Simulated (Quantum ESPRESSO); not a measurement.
# ZnS: band edges, effective masses and transport, part 2 of 5

How do electrons and holes move in ZnS? Find the band edges, their curvature and the transport coefficients against doping.

Quantum ESPRESSO 7.5; DFT PBEsol, scalar-relativistic, plane waves, GBRV ultrasoft pseudopotentials.

So far, gap on the ground-state mesh (eV): step 2 (a first look on a coarse mesh) 1.95.

## (3) Relaxation

Band edges move by tens of meV for each per cent of volume, so cell and ions are relaxed before anything is read from the bands.

File relax.in:

```
 &control
    calculation='vc-relax',
    prefix='x',
    outdir='./tmp',
    pseudo_dir='./pseudo',
    tprnfor=.true.,
    tstress=.true.,
    forc_conv_thr=2.0d-05,
    etot_conv_thr=1.0d-07,
    nstep=40,
 /
 &system
    ibrav=0,
    nat=2,
    ntyp=2,
    ecutwfc=45.0,
    ecutrho=270.0,
    occupations='fixed',
    nbnd=15,
 /
 &electrons
    conv_thr=1.0d-11,
    mixing_beta=0.7,
    electron_maxstep=100,
 /
 &ions
 /
 &cell
    press_conv_thr=0.1,
 /
ATOMIC_SPECIES
 S      32.0600  S.upf
 Zn     65.3800  Zn.upf
CELL_PARAMETERS angstrom
     0.000000000    2.705000000    2.705000000
     2.705000000    0.000000000    2.705000000
     2.705000000    2.705000000    0.000000000
ATOMIC_POSITIONS crystal
 S      0.000000000   0.000000000   0.000000000
 Zn     0.250000000   0.250000000   0.250000000
K_POINTS automatic
 8 8 8 0 0 0
```

Command:

```
OMP_NUM_THREADS=1 mpirun -n 4 pw.x -nk 4 -in relax.in > relax.out
```

The program printed:

```text
[banner, memory and clock lines left out]
Program PWSCF v.7.5

     Message from routine setup:
     using ibrav=0 with symmetry is DISCOURAGED, use correct ibrav instead

     G-vector sticks info

     bravais-lattice index     =            0
     lattice parameter (alat)  =       7.2290  a.u.
     unit-cell volume          =     267.1335 (a.u.)^3
     number of atoms/cell      =            2
     number of atomic types    =            2
     number of electrons       =        26.00
     number of Kohn-Sham states=           15
     kinetic-energy cutoff     =      45.0000  Ry
     charge density cutoff     =     270.0000  Ry
     scf convergence threshold =      1.0E-11
     mixing beta               =       0.7000
     number of iterations used =            8  plain     mixing
     energy convergence thresh.=      1.0E-07
     force convergence thresh. =      2.0E-05
     press convergence thresh. =      1.0E-01
     Exchange-correlation= SLA  PW   PSX  PSC
                           (   1   4  10   8   0   0   0)
     nstep                     =           40

     celldm(1)=   7.229048  celldm(2)=   0.000000  celldm(3)=   0.000000
     celldm(4)=   0.000000  celldm(5)=   0.000000  celldm(6)=   0.000000

     crystal axes: (cart. coord. in units of alat)
               a(1) = (   0.000000   0.707107   0.707107 )
               a(2) = (   0.707107   0.000000   0.707107 )
               a(3) = (   0.707107   0.707107   0.000000 )

     reciprocal axes: (cart. coord. in units 2 pi/alat)
               b(1) = ( -0.707107  0.707107  0.707107 )
               b(2) = (  0.707107 -0.707107  0.707107 )
               b(3) = (  0.707107  0.707107 -0.707107 )

     PseudoPot. # 1 for S  read from file:
     ./pseudo/S.upf
     Pseudo is Ultrasoft + core correction, Zval =  6.0
     Using radial grid of  907 points,  6 beta functions with:
                l(1) =   0
                l(2) =   0
                l(3) =   1
                l(4) =   1
                l(5) =   2
                l(6) =   2
     Q(r) pseudized with  8 coefficients,  rinner =    1.300   1.300   1.300
                                                       1.300   1.300

     PseudoPot. # 2 for Zn read from file:
     ./pseudo/Zn.upf
     Pseudo is Ultrasoft, Zval = 20.0
     Using radial grid of  943 points,  6 beta functions with:
                l(1) =   0
                l(2) =   0
                l(3) =   1
                l(4) =   1
                l(5) =   2
                l(6) =   2
     Q(r) pseudized with  8 coefficients,  rinner =    1.100   1.100   1.100
                                                       1.100   1.100

     atomic species   valence    mass     pseudopotential
     S                 6.00    32.06000     S ( 1.00)
     Zn               20.00    65.38000     Zn( 1.00)

     24 Sym. Ops. (no inversion) found

   Cartesian axes

     site n.     atom                  positions (alat units)
         1        S      tau(   1) = (   0.0000000   0.0000000   0.0000000  )
         2        Zn     tau(   2) = (   0.3535534   0.3535534   0.3535534  )

     number of k points=    29
                       cart. coord. in units 2pi/alat
        k(    1) = (   0.0000000   0.0000000   0.0000000), wk =   0.0039062
        k(    2) = (   0.0883883   0.0883883  -0.0883883), wk =   0.0312500
        k(    3) = (   0.1767767   0.1767767  -0.1767767), wk =   0.0312500
        k(    4) = (   0.2651650   0.2651650  -0.2651650), wk =   0.0312500
        k(    5) = (  -0.3535534  -0.3535534   0.3535534), wk =   0.0156250
        k(    6) = (   0.1767767   0.0000000   0.0000000), wk =   0.0234375
        k(    7) = (   0.2651650   0.0883883  -0.0883883), wk =   0.0937500
        k(    8) = (   0.3535534   0.1767767  -0.1767767), wk =   0.0937500
        k(    9) = (  -0.2651650  -0.4419417   0.4419417), wk =   0.0937500
        k(   10) = (  -0.1767767  -0.3535534   0.3535534), wk =   0.0937500
        k(   11) = (  -0.0883883  -0.2651650   0.2651650), wk =   0.0937500
        k(   12) = (   0.0000000  -0.1767767   0.1767767), wk =   0.0468750
        k(   13) = (   0.3535534   0.0000000   0.0000000), wk =   0.0234375
        k(   14) = (   0.4419417   0.0883883  -0.0883883), wk =   0.0937500
        k(   15) = (  -0.1767767  -0.5303301   0.5303301), wk =   0.0937500
        k(   16) = (  -0.0883883  -0.4419417   0.4419417), wk =   0.0937500
[...]
Dense  grid:    19891 G-vectors     FFT dimensions: (  40,  40,  40)

     Smooth grid:    10969 G-vectors     FFT dimensions: (  32,  32,  32)

     Initial potential from superposition of free atoms

     starting charge      25.9998, renormalised to      26.0000
     Starting wfcs are   17 randomized atomic wfcs

     per-process dynamical memory:    36.3 Mb

     Self-consistent Calculation

     iteration #  1     ecut=    45.00 Ry     beta= 0.70
     Davidson diagonalization with overlap
     ethr =  1.00E-02,  avg # of iterations =  3.4

     Threshold (ethr) on eigenvalues was too large:
     Diagonalizing with lowered threshold

     Davidson diagonalization with overlap
     ethr =  3.72E-04,  avg # of iterations =  2.0

     total energy              =    -485.32954356 Ry
     estimated scf accuracy    <       0.09711693 Ry

     iteration #  2     ecut=    45.00 Ry     beta= 0.70
     Davidson diagonalization with overlap
     ethr =  3.74E-04,  avg # of iterations =  2.4

     total energy              =    -485.35217009 Ry
     estimated scf accuracy    <       0.08659920 Ry

     iteration #  3     ecut=    45.00 Ry     beta= 0.70
     Davidson diagonalization with overlap
     ethr =  3.33E-04,  avg # of iterations =  2.0

     total energy              =    -485.37049498 Ry
     estimated scf accuracy    <       0.00231826 Ry

     iteration #  4     ecut=    45.00 Ry     beta= 0.70
     Davidson diagonalization with overlap
     ethr =  8.92E-06,  avg # of iterations =  4.3

     total energy              =    -485.37110069 Ry
     estimated scf accuracy    <       0.00017057 Ry

     iteration #  5     ecut=    45.00 Ry     beta= 0.70
     Davidson diagonalization with overlap
     ethr =  6.56E-07,  avg # of iterations =  2.1

     total energy              =    -485.37111539 Ry
     estimated scf accuracy    <       0.00000890 Ry

     iteration #  6     ecut=    45.00 Ry     beta= 0.70
     Davidson diagonalization with overlap
     ethr =  3.42E-08,  avg # of iterations =  3.5

     total energy              =    -485.37111881 Ry
     estimated scf accuracy    <       0.00000013 Ry

     iteration #  7     ecut=    45.00 Ry     beta= 0.70
     Davidson diagonalization with overlap
[...]
PseudoPot. # 2 for Zn read from file:
     ./pseudo/Zn.upf
     Pseudo is Ultrasoft, Zval = 20.0
     Using radial grid of  943 points,  6 beta functions with:
                l(1) =   0
                l(2) =   0
                l(3) =   1
                l(4) =   1
                l(5) =   2
                l(6) =   2
     Q(r) pseudized with  8 coefficients,  rinner =    1.100   1.100   1.100
                                                       1.100   1.100

     atomic species   valence    mass     pseudopotential
     S                 6.00    32.06000     S ( 1.00)
     Zn               20.00    65.38000     Zn( 1.00)

     24 Sym. Ops. (no inversion) found

   Cartesian axes

     site n.     atom                  positions (alat units)
         1        S      tau(   1) = (  -0.0000000   0.0000000  -0.0000000  )
         2        Zn     tau(   2) = (   0.3496770   0.3496770   0.3496770  )

     number of k points=    29
                       cart. coord. in units 2pi/alat
[...]
k(   22) = (   0.3574728   0.1787364   0.0000000), wk =   0.0937500
        k(   23) = (  -0.2681046  -0.4468410   0.6255774), wk =   0.1875000
        k(   24) = (  -0.1787364  -0.3574728   0.5362092), wk =   0.0937500
        k(   25) = (  -0.1787364  -0.5362092   0.7149456), wk =   0.0937500
        k(   26) = (  -0.0893682  -0.4468410   0.6255774), wk =   0.1875000
        k(   27) = (  -0.0000000  -0.3574728   0.5362092), wk =   0.0937500
        k(   28) = (  -0.7149456   0.1787364  -0.0000000), wk =   0.0468750
        k(   29) = (  -0.7149456   0.3574728  -0.0000000), wk =   0.0234375

     Dense  grid:    19579 G-vectors     FFT dimensions: (  40,  40,  40)

     Smooth grid:    10489 G-vectors     FFT dimensions: (  32,  32,  32)

     Initial potential from superposition of free atoms

     starting charge      25.9998, renormalised to      26.0000
     Starting wfcs are   17 randomized atomic wfcs

     per-process dynamical memory:    41.4 Mb

     Self-consistent Calculation

[...]
total energy              =    -485.37162743 Ry
[...]
iteration #  5     ecut=    45.00 Ry     beta= 0.70
     Davidson diagonalization with overlap
     ethr =  4.35E-07,  avg # of iterations =  2.4

     total energy              =    -485.37163766 Ry
     estimated scf accuracy    <       0.00000597 Ry

     iteration #  6     ecut=    45.00 Ry     beta= 0.70
     Davidson diagonalization with overlap
     ethr =  2.30E-08,  avg # of iterations =  3.0

     total energy              =    -485.37163950 Ry
     estimated scf accuracy    <       0.00000011 Ry

     iteration #  7     ecut=    45.00 Ry     beta= 0.70
     Davidson diagonalization with overlap
     ethr =  4.07E-10,  avg # of iterations =  5.1

     total energy              =    -485.37163959 Ry
     estimated scf accuracy    <       0.00000012 Ry

     iteration #  8     ecut=    45.00 Ry     beta= 0.70
     Davidson diagonalization with overlap
     ethr =  4.07E-10,  avg # of iterations =  2.0

     total energy              =    -485.37163962 Ry
     estimated scf accuracy    <          4.9E-10 Ry

     iteration #  9     ecut=    45.00 Ry     beta= 0.70
     Davidson diagonalization with overlap
     ethr =  1.90E-12,  avg # of iterations =  4.7

     total energy              =    -485.37163962 Ry
     estimated scf accuracy    <          1.5E-10 Ry

     iteration # 10     ecut=    45.00 Ry     beta= 0.70
     Davidson diagonalization with overlap
     ethr =  5.70E-13,  avg # of iterations =  2.1

     total energy              =    -485.37163962 Ry
     estimated scf accuracy    <          2.2E-12 Ry

     iteration # 11     ecut=    45.00 Ry     beta= 0.70
     Davidson diagonalization with overlap
     ethr =  1.00E-13,  avg # of iterations =  1.9

     total energy              =    -485.37163962 Ry
     estimated scf accuracy    <          1.1E-12 Ry

     iteration # 12     ecut=    45.00 Ry     beta= 0.70
     Davidson diagonalization with overlap
     ethr =  1.00E-13,  avg # of iterations =  1.0

     End of self-consistent calculation

          k = 0.0000 0.0000 0.0000 (  1363 PWs)   bands (ev):

[...]
k = 0.1787 0.1787-0.1787 (  1329 PWs)   bands (ev):

[...]
k = 0.2681 0.2681-0.2681 (  1323 PWs)   bands (ev):

[...]
k = 0.1787 0.0000-0.0000 (  1315 PWs)   bands (ev):

[...]
k = 0.2681 0.0894-0.0894 (  1329 PWs)   bands (ev):

[...]
k = 0.3575 0.1787-0.1787 (  1327 PWs)   bands (ev):

[...]
k = 0.3575 0.0000-0.0000 (  1331 PWs)   bands (ev):

[...]
k = 0.4468 0.0894-0.0894 (  1315 PWs)   bands (ev):

[...]
k = 0.5362 0.0000-0.0000 (  1303 PWs)   bands (ev):

[...]
k =-0.0894-0.6256 0.6256 (  1312 PWs)   bands (ev):

[...]
k =-0.0000-0.5362 0.5362 (  1306 PWs)   bands (ev):

[...]
k =-0.7149-0.0000 0.0000 (  1298 PWs)   bands (ev):

[...]
k = 0.3575 0.1787 0.0000 (  1322 PWs)   bands (ev):

  -117.5875 -71.9166 -71.9166 -71.9166  -5.5855   0.5823   0.7169   0.7438
     1.0876   1.1554   3.8315   5.2520   6.1134  11.8624  12.3223

          k =-0.2681-0.4468 0.6256 (  1313 PWs)   bands (ev):

  -117.5875 -71.9166 -71.9166 -71.9165  -5.2699   0.6854   0.7480   0.8850
     1.1311   1.1870   2.7260   4.7080   5.7196  11.9464  12.9396

          k =-0.1787-0.3575 0.5362 (  1316 PWs)   bands (ev):

  -117.5875 -71.9166 -71.9166 -71.9166  -5.1276   0.7074   0.7725   1.0452
     1.1262   1.3983   1.9626   4.5906   5.5161  11.9264  12.8462

          k =-0.1787-0.5362 0.7149 (  1314 PWs)   bands (ev):

  -117.5875 -71.9166 -71.9166 -71.9165  -5.1478   0.5983   0.8262   0.9047
     1.1641   1.2143   2.8567   4.5596   5.0359  11.4841  12.0230

          k =-0.0894-0.4468 0.6256 (  1312 PWs)   bands (ev):

  -117.5875 -71.9166 -71.9166 -71.9166  -5.0035   0.6789   0.8488   1.0026
     1.1291   1.4444   2.3116   4.0099   4.8678  11.8105  13.0199

          k =-0.0000-0.3575 0.5362 (  1318 PWs)   bands (ev):

  -117.5875 -71.9167 -71.9166 -71.9166  -5.0580   0.7101   0.8067   1.0373
     1.1061   1.3525   2.4180   3.8953   5.2070  12.2086  13.3295

          k =-0.7149 0.1787-0.0000 (  1302 PWs)   bands (ev):

  -117.5875 -71.9166 -71.9166 -71.9165  -4.9508   0.6026   0.9080   0.9635
     1.1648   1.4429   2.3233   4.4053   4.4438  11.1532  11.8568

          k =-0.7149 0.3575-0.0000 (  1316 PWs)   bands (ev):

  -117.5875 -71.9166 -71.9166 -71.9166  -4.9475   0.7050   0.8800   1.0396
     1.0724   1.5475   2.2902   4.1226   4.1997  12.6203  13.1771

     highest occupied, lowest unoccupied level (ev):     7.0744    9.1695

!    total energy              =    -485.37163962 Ry
     estimated scf accuracy    <          4.5E-14 Ry

     The total energy is the sum of the following terms:
     one-electron contribution =    -450.91614870 Ry
     hartree contribution      =     232.43234361 Ry
     xc contribution           =     -50.15420402 Ry
     ewald contribution        =    -216.73363051 Ry

     convergence has been achieved in  12 iterations

     Forces acting on atoms (cartesian axes, Ry/au):

     atom    1 type  1   force =     0.00000000    0.00000000   -0.00000000
     atom    2 type  2   force =    -0.00000000   -0.00000000    0.00000000

     Total force =     0.000000     Total SCF correction =     0.000000

     Computing stress (Cartesian axis) and pressure

          total   stress  (Ry/bohr**3)                   (kbar)     P=        0.50
   0.00000337   0.00000000  -0.00000000            0.50        0.00       -0.00
   0.00000000   0.00000337  -0.00000000            0.00        0.50       -0.00
  -0.00000000   0.00000000   0.00000337           -0.00        0.00        0.50

     XML data file, charge density, pseudopotentials, collected wavefunctions
```

Run time: 18 s. Hardware: 4 MPI ranks of Arm Neoverse V1, shared host; peak memory 0.08 GiB.

The steps of the relaxation:

```tsv
step	energy less that of the first step (eV)	largest force (eV/Å)	volume (Å³)
1	0.0000	0.0000	39.59
2	-0.0060	0.0000	39.10
3	-0.0100	0.0000	38.38
4	-0.0100	0.0000	38.30
5	-0.0100	0.0000	38.30
6	-0.0071	0.0000	38.30
```

```tsv
conventional cell, symmetrised	before	after	change
a (Å)	5.410	5.351	-1.1 %
b (Å)	5.410	5.351	-1.1 %
c (Å)	5.410	5.351	-1.1 %
volume (Å³/atom)	19.79	19.15	-3.3 %
```

Final coordinates:

```cif
data_structure
_symmetry_space_group_name_H-M 'P 1'
_symmetry_Int_Tables_number 1
_cell_length_a 3.7835
_cell_length_b 3.7835
_cell_length_c 3.7835
_cell_angle_alpha 60.000
_cell_angle_beta 60.000
_cell_angle_gamma 60.000
_cell_volume 38.30
loop_
_atom_site_label
_atom_site_type_symbol
_atom_site_fract_x
_atom_site_fract_y
_atom_site_fract_z
_atom_site_occupancy
S1 S 0.00000 0.00000 0.00000 1
Zn2 Zn 0.25000 0.25000 0.25000 1
```

This step gave:

```yaml
free_energy: -6603.8176 eV
energy_per_atom: -3301.9088 eV
volume_per_atom: 19.15 Å³
pressure: 0.05000 GPa
gap_on_the_ground_state_mesh: 2.095 eV
```

The cell shrank by 3.3 % in volume.

(Part 2 of 5 ends here.)

[Launcher and loader lines and one remark on files are left out of these logs.]

[Logs are printed without paths, hosts, clocks, repeated set-up lines and the standing remarks that a program may print on its own settings, such as how far it seeks lower states.]

[Hosts, paths, dates, database ids (printed as entryN), source tags and the programs' standing remarks are cut or masked in the printed files.]
